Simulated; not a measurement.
# I on Au(100): change of the work function, part 2 of 5

Aim: the work function of Au(100) at several coverages of I (hollow site), and the dipole that each adsorbate carries.

Plane-wave DFT, PBE-D3(BJ), built-in PAW (the session's first sound run).

So far, work function, upper face (eV): step 2 (the clean slab) 5.06.

### 3. Adsorbate added, k-mesh 4×4×1, coverage 0.111 ML

System of this step: Au36I (I/Au(100)). The cell holds 37 atoms: 36 Au and 1 I. Cell: a = 8.655 Å, b = 8.655 Å, c = 26.247 Å, α = 90.0°, β = 90.0°, γ = 90.0°. Vacuum lies along c.

The clean slab as it ended is repeated in the plane and the adsorbate is set on one face; the cell's size fixes the coverage, and the k-mesh shrinks with it to keep the sampling density about even. Adsorbate and upper layers relax, since the dipole depends on the height.

Contents of input.yaml:

```yaml
crystal:
  lattice:
    - [8.6549870016, 0.0, 0.0]
    - [0.0, 8.6549870016, 0.0]
    - [0.0, 0.0, 26.2469571888]
  atoms:
    - { symbol: Au, position: [0.1666666667, 0.1666666667, 0.3428968903] }
    - { symbol: Au, position: [0.0, 0.0, 0.4206201854] }
    - { symbol: Au, position: [0.1666666667, 0.1666666667, 0.5000210807] }
    - { symbol: Au, position: [0.0, 0.0, 0.579244937] }
    - { symbol: Au, position: [0.1666666667, 0.5, 0.3428968903] }
    - { symbol: Au, position: [0.0, 0.3333333333, 0.4206201854] }
    - { symbol: Au, position: [0.1666666667, 0.5, 0.5000210807] }
    - { symbol: Au, position: [0.0, 0.3333333333, 0.579244937] }
    - { symbol: Au, position: [0.1666666667, 0.8333333333, 0.3428968903] }
    - { symbol: Au, position: [0.0, 0.6666666667, 0.4206201854] }
    - { symbol: Au, position: [0.1666666667, 0.8333333333, 0.5000210807] }
    - { symbol: Au, position: [0.0, 0.6666666667, 0.579244937] }
    - { symbol: Au, position: [0.5, 0.1666666667, 0.3428968903] }
    - { symbol: Au, position: [0.3333333333, 0.0, 0.4206201854] }
    - { symbol: Au, position: [0.5, 0.1666666667, 0.5000210807] }
    - { symbol: Au, position: [0.3333333333, 0.0, 0.579244937] }
    - { symbol: Au, position: [0.5, 0.5, 0.3428968903] }
    - { symbol: Au, position: [0.3333333333, 0.3333333333, 0.4206201854] }
    - { symbol: Au, position: [0.5, 0.5, 0.5000210807] }
    - { symbol: Au, position: [0.3333333333, 0.3333333333, 0.579244937] }
    - { symbol: Au, position: [0.5, 0.8333333333, 0.3428968903] }
    - { symbol: Au, position: [0.3333333333, 0.6666666667, 0.4206201854] }
    - { symbol: Au, position: [0.5, 0.8333333333, 0.5000210807] }
    - { symbol: Au, position: [0.3333333333, 0.6666666667, 0.579244937] }
    - { symbol: Au, position: [0.8333333333, 0.1666666667, 0.3428968903] }
    - { symbol: Au, position: [0.6666666667, 0.0, 0.4206201854] }
    - { symbol: Au, position: [0.8333333333, 0.1666666667, 0.5000210807] }
    - { symbol: Au, position: [0.6666666667, 0.0, 0.579244937] }
    - { symbol: Au, position: [0.8333333333, 0.5, 0.3428968903] }
    - { symbol: Au, position: [0.6666666667, 0.3333333333, 0.4206201854] }
    - { symbol: Au, position: [0.8333333333, 0.5, 0.5000210807] }
    - { symbol: Au, position: [0.6666666667, 0.3333333333, 0.579244937] }
    - { symbol: Au, position: [0.8333333333, 0.8333333333, 0.3428968903] }
    - { symbol: Au, position: [0.6666666667, 0.6666666667, 0.4206201854] }
    - { symbol: Au, position: [0.8333333333, 0.8333333333, 0.5000210807] }
    - { symbol: Au, position: [0.6666666667, 0.6666666667, 0.579244937] }
    - { symbol: I, position: [0.1666666667, 0.1666666667, 0.6571031097] }
kpoints:
  mp_grid: { grid: [4, 4, 1] }
hamiltonian:
  xc: pbe
  dispersion: d3bj
scf:
  occupations: { method: fermi_dirac, width: 0.1 }
  convergence: { dr2_threshold: 1.0e-08 }
efield:
  axis: 3
  dipole_correction: true
  ramp_position: 0.97
  ramp_width: 0.06
relax:
  f_tol: 0.02
  max_steps: 60
  constraints:
    - { sites: [0, 1, 4, 5, 8, 9, 12, 13, 16, 17, 20, 21, 24, 25, 28, 29, 32, 33] }
output:
  bader: true
  write_potential: true
  write_density: true
  volumetric_format: npy
```

The run is started by

```bash
$ dft run input.yaml --threads 8 --pin off --max-ram 12288MiB --backend cpu --events-out ev --progress --plain --runs-dir out
```

Numbers of over 12 decimals in the logs are rounded to 6 here.

The log of the run:

```text
[...]
Crystal: 37 atoms, lattice volume = 1966.128 Å³
Basis set: ecut = 420 eV, 38543 PW (Γ), exchange–correlation on 120×120×360 points (8 copies of the dense FFT grid, shifted against one another)
Bands: 421, of which v1, the nominal top of the filled ones, is band 351 counted from 1 (350 counted from 0)
Symmetry: 8 space group operations
[...]
k-points: 6 of 16
[...]
SCF iter   1: F=—  HF=-480899.026548 eV  |F-HF|=—  |Δ(HF+E_count)|=         —  Δρ=2.56e-3  dr2=1.67e0  ethr=1.77e-3  p=0.014 e·Å  D=1.33e-3 V/Å  ΔV_dip=-0.03 eV  dr2_dipole=1.97e-1  V_vac-E_F(+/−)=4.64/4.68 eV  ⟨swp⟩=7.0  Hψ=10245  notcnv=0  defer=194
[...]
SCF iter   9: F=-480898.998670 eV  HF=-480898.998670 eV  |F-HF|=4.74e-8  |Δ(HF+E_count)|=   3.39e-8  Δρ=4.61e-7  dr2=4.82e-9  ethr=1.43e-12  p=0.095 e·Å  D=8.76e-3 V/Å  ΔV_dip=-0.23 eV  dr2_dipole=3.81e-11  V_vac-E_F(+/−)=4.83/5.06 eV  ⟨swp⟩=8.2  Hψ=17642  notcnv=0
SCF 1 converged in 9 iterations: F = -480898.998670 eV  dr2 = 4.82e-9
[...]
relax step   1: F+E_penalty+E_count = -480898.99866968 eV  Δ(F+E_penalty+E_count) = +0.000e0 eV  max|allowed force component| = 5.886e-1 eV/Å  Δτ_max = 0.0000 Å  (9 SCF iters, accepted)
[...]
SCF iter   9: F=-480899.061766 eV  HF=-480899.061766 eV  |F-HF|=1.40e-8  |Δ(HF+E_count)|=   3.08e-8  Δρ=2.09e-7  dr2=6.41e-10  ethr=1.43e-12  p=0.045 e·Å  D=4.11e-3 V/Å  ΔV_dip=-0.11 eV  dr2_dipole=1.38e-11  V_vac-E_F(+/−)=4.95/5.06 eV  ⟨swp⟩=9.5  Hψ=16029  notcnv=0
SCF 2 converged in 9 iterations: F = -480899.061766 eV  dr2 = 6.41e-10
relax step   2: F+E_penalty+E_count = -480899.06176609 eV  Δ(F+E_penalty+E_count) = -6.310e-2 eV  max|allowed force component| = 3.225e-1 eV/Å  Δτ_max = 0.1284 Å  (9 SCF iters, accepted)
SCF iter   1: F=—  HF=-480899.117264 eV  |F-HF|=—  |Δ(HF+E_count)|=         —  Δρ=8.63e-4  dr2=2.06e-2  ethr=3.49e-5  p=0.045 e·Å  D=4.11e-3 V/Å  ΔV_dip=-0.11 eV  dr2_dipole=3.36e-3  V_vac-E_F(+/−)=4.95/5.06 eV  ⟨swp⟩=5.0  Hψ=5825  notcnv=0  defer=259
[...]
SCF iter   8: F=-480899.113016 eV  HF=-480899.113016 eV  |F-HF|=9.02e-9  |Δ(HF+E_count)|=   7.24e-8  Δρ=2.63e-7  dr2=1.72e-9  ethr=1.43e-12  p=0.059 e·Å  D=5.48e-3 V/Å  ΔV_dip=-0.14 eV  dr2_dipole=5.99e-11  V_vac-E_F(+/−)=4.92/5.06 eV  ⟨swp⟩=9.5  Hψ=16184  notcnv=0
SCF 3 converged in 8 iterations: F = -480899.113016 eV  dr2 = 1.72e-9
relax step   3: F+E_penalty+E_count = -480899.11301625 eV  Δ(F+E_penalty+E_count) = -5.125e-2 eV  max|allowed force component| = 4.593e-2 eV/Å  Δτ_max = 0.0431 Å  (8 SCF iters, accepted)
SCF iter   1: F=—  HF=-480899.114735 eV  |F-HF|=—  |Δ(HF+E_count)|=         —  Δρ=1.13e-4  dr2=1.21e-3  ethr=3.87e-7  p=0.059 e·Å  D=5.48e-3 V/Å  ΔV_dip=-0.14 eV  dr2_dipole=3.24e-4  V_vac-E_F(+/−)=4.92/5.06 eV  ⟨swp⟩=4.3  Hψ=5997  notcnv=0  defer=247
[...]
SCF iter   6: F=-480899.113345 eV  HF=-480899.113345 eV  |F-HF|=1.80e-8  |Δ(HF+E_count)|=   5.69e-8  Δρ=5.00e-7  dr2=6.98e-9  ethr=1.43e-12  p=0.064 e·Å  D=5.90e-3 V/Å  ΔV_dip=-0.15 eV  dr2_dipole=2.95e-10  V_vac-E_F(+/−)=4.91/5.06 eV  ⟨swp⟩=10.3  Hψ=17270  notcnv=0
SCF 4 converged in 6 iterations: F = -480899.113345 eV  dr2 = 6.98e-9
relax step   4: F+E_penalty+E_count = -480899.11334472 eV  Δ(F+E_penalty+E_count) = -3.285e-4 eV  max|allowed force component| = 4.120e-3 eV/Å  Δτ_max = 0.0107 Å  (6 SCF iters, accepted)
NSCF: frozen V_eff on 6 k-points
the search or the solves at the SCF's close seem to have found levels that the self-consistency loop had missed (the run counts 4). By its estimate they hold under 1e-12 electrons; where the run keeps them, the occupations were computed again with them
[...]
SCF converged after 6 iterations
Free energy (F): -480899.113345 eV
[...]
Internal energy: -480898.753175 eV  (E = F + TS)
E sigma→0 (E₀):  -480898.933260 eV
Entropy (-TS):   -0.360170 eV (-9.734 meV/atom)
Fermi energy:    3.204098 eV
Dipole field:    D = 0.005892 V/Å  (p = 0.064015 e·Å, saw-weighted, corrected)
Work function:   Φ+ = 4.9073 eV   Φ− = 5.0619 eV
[...]
--- Forces (eV/Å), atoms counted from 1 ---
  atom   1  Au     0.00000000     0.00000000    -0.15313292
  atom   2  Au     0.00846206     0.00846206     0.14864245
  atom   3  Au    -0.00000000     0.00000000    -0.00185657
  atom   4  Au     0.00004957     0.00004957    -0.00081956
  atom   5  Au     0.00000000     0.00249876    -0.17038360
  atom   6  Au     0.00846206    -0.00846206     0.14864245
  atom   7  Au     0.00000000    -0.00092984    -0.00141454
  atom   8  Au     0.00004957    -0.00004957    -0.00081956
  atom   9  Au     0.00000000    -0.00249876    -0.17038360
  atom  10  Au     0.03152076     0.00000000     0.15765843
  atom  11  Au     0.00000000     0.00092984    -0.00141454
  atom  12  Au     0.00032452     0.00000000     0.00158161
  atom  13  Au     0.00249876     0.00000000    -0.17038360
  atom  14  Au    -0.00846206     0.00846206     0.14864245
  atom  15  Au    -0.00092984     0.00000000    -0.00141454
  atom  16  Au    -0.00004957     0.00004957    -0.00081956
  atom  17  Au    -0.00292163    -0.00292163    -0.17646034
  atom  18  Au    -0.00846206    -0.00846206     0.14864245
  atom  19  Au     0.00057246     0.00057246    -0.00176925
  atom  20  Au    -0.00004957    -0.00004957    -0.00081956
  atom  21  Au    -0.00292163     0.00292163    -0.17646034
  atom  22  Au    -0.03152076     0.00000000     0.15765843
  atom  23  Au     0.00057246    -0.00057246    -0.00176925
  atom  24  Au    -0.00032452     0.00000000     0.00158161
  atom  25  Au    -0.00249876     0.00000000    -0.17038360
  atom  26  Au     0.00000000     0.03152076     0.15765843
  atom  27  Au     0.00092984     0.00000000    -0.00141454
  atom  28  Au     0.00000000     0.00032452     0.00158161
  atom  29  Au     0.00292163    -0.00292163    -0.17646034
  atom  30  Au     0.00000000    -0.03152076     0.15765843
  atom  31  Au    -0.00057246     0.00057246    -0.00176925
  atom  32  Au     0.00000000    -0.00032452     0.00158161
  atom  33  Au     0.00292163     0.00292163    -0.17646034
  atom  34  Au    -0.00000000     0.00000000     0.32296770
  atom  35  Au    -0.00057246    -0.00057246    -0.00176925
  atom  36  Au    -0.00000000     0.00000000    -0.00021667
  atom  37  I      0.00000000     0.00000000     0.00411999
  max |Σ_I F_I| component: 2.23e-5 eV/Å
--- Band table (eV; the first three rows and the last of 6) ---
  k-point 0: bands = [... 347 lower, 1.8907, 2.6497, 2.6898, 2.8245, 2.8245, 3.0100, 3.0802, 3.3172, ... 66 higher]
  k-point 1: bands = [... 347 lower, 2.3822, 2.6739, 2.7249, 2.7854, 2.9622, 3.1471, 3.3520, 3.8946, ... 66 higher]
  k-point 2: bands = [... 347 lower, 3.0421, 3.0652, 3.3615, 3.3666, 3.3690, 3.4917, 3.5726, 3.6940, ... 66 higher]
  k-point 5: bands = [... 347 lower, 3.5660, 3.5748, 3.5749, 3.5915, 3.5915, 3.6629, 4.3382, 4.3694, ... 66 higher]
--- Relaxed structure (4 steps of the walk, 4 accepted, 0 SCFs on fresh bases) ---
  F+E_penalty+E_count = -480899.11334472 eV   max|allowed force component| = 4.120e-3 eV/Å
  atoms:
    - { symbol: Au, position: [0.166667, 0.166667, 0.342897] }
    - { symbol: Au, position: [1.6666659794015238e-11, 1.6666659794015238e-11, 0.420620] }
    - { symbol: Au, position: [0.166667, 0.166667, 0.500636] }
    - { symbol: Au, position: [-0.00686649, -0.00686649, 0.580019] }
    - { symbol: Au, position: [0.166667, 0.500000, 0.342897] }
    - { symbol: Au, position: [1.6666659794015238e-11, 0.333333, 0.420620] }
    - { symbol: Au, position: [0.166667, 0.498606, 0.499990] }
    - { symbol: Au, position: [-0.00686649, 0.340200, 0.580019] }
    - { symbol: Au, position: [0.166667, 0.833333, 0.342897] }
    - { symbol: Au, position: [1.6666659794015238e-11, 0.666667, 0.420620] }
    - { symbol: Au, position: [0.166667, 0.834727, 0.499990] }
    - { symbol: Au, position: [0.000228918, 0.666667, 0.579040] }
    - { symbol: Au, position: [0.500000, 0.166667, 0.342897] }
    - { symbol: Au, position: [0.333333, 1.6666659794015238e-11, 0.420620] }
    - { symbol: Au, position: [0.498606, 0.166667, 0.499990] }
    - { symbol: Au, position: [0.340200, -0.00686649, 0.580019] }
    - { symbol: Au, position: [0.500000, 0.500000, 0.342897] }
    - { symbol: Au, position: [0.333333, 0.333333, 0.420620] }
    - { symbol: Au, position: [0.499291, 0.499291, 0.500109] }
    - { symbol: Au, position: [0.340200, 0.340200, 0.580019] }
    - { symbol: Au, position: [0.500000, 0.833333, 0.342897] }
    - { symbol: Au, position: [0.333333, 0.666667, 0.420620] }
    - { symbol: Au, position: [0.499291, 0.834043, 0.500109] }
    - { symbol: Au, position: [0.333104, 0.666667, 0.579040] }
    - { symbol: Au, position: [0.833333, 0.166667, 0.342897] }
    - { symbol: Au, position: [0.666667, 1.6666659794015238e-11, 0.420620] }
    - { symbol: Au, position: [0.834727, 0.166667, 0.499990] }
    - { symbol: Au, position: [0.666667, 0.000228918, 0.579040] }
    - { symbol: Au, position: [0.833333, 0.500000, 0.342897] }
    - { symbol: Au, position: [0.666667, 0.333333, 0.420620] }
    - { symbol: Au, position: [0.834043, 0.499291, 0.500109] }
    - { symbol: Au, position: [0.666667, 0.333104, 0.579040] }
    - { symbol: Au, position: [0.833333, 0.833333, 0.342897] }
    - { symbol: Au, position: [0.666667, 0.666667, 0.420620] }
    - { symbol: Au, position: [0.834043, 0.834043, 0.500109] }
    - { symbol: Au, position: [0.666667, 0.666667, 0.579472] }
    - { symbol: I, position: [0.166667, 0.166667, 0.658426] }
--- Bader charges: 37 sites ---
  site symbol  charge [e]  shift [e]
     0     Au     -0.0398     0.0000
     1     Au      0.0417     0.0000
     2     Au      0.0166     0.0000
     3     Au     -0.0087     0.0000
     4     Au     -0.0403     0.0000
     5     Au      0.0417     0.0000
     6     Au      0.0311     0.0000
     7     Au     -0.0087     0.0000
     8     Au     -0.0403     0.0000
     9     Au      0.0360     0.0000
    10     Au      0.0311     0.0000
    11     Au     -0.0386     0.0000
    12     Au     -0.0403     0.0000
    13     Au      0.0417     0.0000
    14     Au      0.0311     0.0000
    15     Au     -0.0087     0.0000
    16     Au     -0.0368     0.0000
    17     Au      0.0417     0.0000
    18     Au      0.0363     0.0000
    19     Au     -0.0087     0.0000
    20     Au     -0.0368     0.0000
    21     Au      0.0360     0.0000
    22     Au      0.0363     0.0000
    23     Au     -0.0386     0.0000
    24     Au     -0.0403     0.0000
    25     Au      0.0360     0.0000
    26     Au      0.0311     0.0000
    27     Au     -0.0386     0.0000
    28     Au     -0.0368     0.0000
    29     Au      0.0360     0.0000
    30     Au      0.0363     0.0000
    31     Au     -0.0386     0.0000
    32     Au     -0.0368     0.0000
    33     Au      0.0427     0.0000
    34     Au      0.0363     0.0000
    35     Au     -0.0400     0.0000
    36      I     -0.0626     0.0000
  estimated error of the sums over rays = 4.1e-4 e
```

Run time: 3 min. Hardware: 8 threads of Intel Xeon 6975P-C (Granite Rapids), shared host; peak memory 8.7 GiB.

The steps of the relaxation:

| step | energy less that of the first step (eV) | largest force component (eV/Å) |
| --- | --- | --- |
| 1 | 0.0000 | 0.5886 |
| 2 | -0.0631 | 0.3225 |
| 3 | -0.1143 | 0.0459 |
| 4 | -0.1147 | 0.0041 |

The run keeps the 8 symmetry operations that it works with, so distortions that break them were not tested.

The atoms that moved most (Å):

| atom | dx | dy | dz | length |
| --- | --- | --- | --- | --- |
| Au4 | -0.059 | -0.059 | 0.020 | 0.086 |
| Au8 | -0.059 | 0.059 | 0.020 | 0.086 |
| Au16 | 0.059 | -0.059 | 0.020 | 0.086 |
| Au20 | 0.059 | 0.059 | 0.020 | 0.086 |
| I37 | 0.000 | 0.000 | 0.035 | 0.035 |
| Au3 | 0.000 | 0.000 | 0.016 | 0.016 |
| Au7 | 0.000 | -0.012 | -0.001 | 0.012 |
| Au15 | -0.012 | 0.000 | -0.001 | 0.012 |

The relaxed structure:

```xyz
37
Lattice="8.6550 0.0000 0.0000 0.0000 8.6550 0.0000 0.0000 0.0000 26.2470" Properties=species:S:1:pos:R:3
Au    1.4425    1.4425    9.0000
Au    0.0000    0.0000   11.0400
Au    1.4425    1.4425   13.1402
Au   -0.0594   -0.0594   15.2237
Au    1.4425    4.3275    9.0000
Au    0.0000    2.8850   11.0400
Au    1.4425    4.3154   13.1232
Au   -0.0594    2.9444   15.2237
Au    1.4425    7.2125    9.0000
Au    0.0000    5.7700   11.0400
Au    1.4425    7.2246   13.1232
Au    0.0020    5.7700   15.1980
Au    4.3275    1.4425    9.0000
Au    2.8850    0.0000   11.0400
Au    4.3154    1.4425   13.1232
Au    2.9444   -0.0594   15.2237
Au    4.3275    4.3275    9.0000
Au    2.8850    2.8850   11.0400
Au    4.3214    4.3214   13.1264
Au    2.9444    2.9444   15.2237
Au    4.3275    7.2125    9.0000
Au    2.8850    5.7700   11.0400
Au    4.3214    7.2186   13.1264
Au    2.8830    5.7700   15.1980
Au    7.2125    1.4425    9.0000
Au    5.7700    0.0000   11.0400
Au    7.2246    1.4425   13.1232
Au    5.7700    0.0020   15.1980
Au    7.2125    4.3275    9.0000
Au    5.7700    2.8850   11.0400
Au    7.2186    4.3214   13.1264
Au    5.7700    2.8830   15.1980
Au    7.2125    7.2125    9.0000
Au    5.7700    5.7700   11.0400
Au    7.2186    7.2186   13.1264
Au    5.7700    5.7700   15.2094
I     1.4425    1.4425   17.2817
```

This step gave:

```
energy at zero smearing        : -480898.9333 eV
work function, upper face      : 4.907 eV
work function, lower face      : 5.062 eV
dipole along the normal        : 0.06401 e·Å
step between the vacuum levels : -0.1546 eV
```

Running mean over 2.04 Å of the planar mean; the ramp of the sawtooth is left out. Electron's electrostatic potential energy less the Fermi level against z:

| z (Å) | electron's electrostatic potential energy less the Fermi level (eV) |
| --- | --- |
| 3.5 | 5.06 |
| 4.0 | 5.06 |
| 4.5 | 5.06 |
| 5.0 | 5.06 |
| 5.5 | 5.05 |
| 6.0 | 5.02 |
| 6.5 | 4.90 |
| 7.0 | 4.42 |
| 7.5 | 2.26 |
| 8.0 | -1.98 |
| 8.5 | -6.08 |
| 9.0 | -7.96 |
| 9.5 | -8.39 |
| 10.0 | -8.54 |
| 10.5 | -8.63 |
| 11.0 | -8.64 |
| 11.5 | -8.45 |
| 12.0 | -8.29 |
| 12.5 | -8.35 |
| 13.0 | -8.55 |
| 13.5 | -8.41 |
| 14.0 | -8.17 |
| 14.5 | -8.12 |
| 15.0 | -8.15 |
| 15.5 | -7.38 |
| 16.0 | -4.38 |
| 16.5 | -0.188 |
| 17.0 | 2.71 |
| 17.5 | 3.63 |
| 18.0 | 4.07 |
| 18.5 | 4.39 |
| 19.0 | 4.69 |
| 19.5 | 4.86 |
| 20.0 | 4.90 |
| 20.5 | 4.90 |
| 21.0 | 4.91 |
| 21.5 | 4.91 |
| 22.0 | 4.91 |
| 22.5 | 4.91 |
| 23.0 | 4.91 |

The relaxation took 4 steps and lowered the energy by 0.11 eV; the largest force on the free atoms ends at 0.0041 eV/Å.

The covered face has 4.91 eV, -0.15 eV against the clean one; the bare back face has moved by +0.02 eV, a measure of how thin the slab is.

(Part 2 of 5 ends here.)

[Logs are printed without paths, hosts, clocks, repeated set-up lines and the standing remarks that a program may print on its own settings, such as how far it seeks lower states.]

[Hosts, paths, dates, database ids (printed as entryN), source tags and the programs' standing remarks are cut or masked in the printed files.]

[Maps of the electrostatic potential energy from the program leave out the sawtooth potential of an applied field or a dipole correction, so their vacuum need not be flat; planar profiles and work functions include it.]
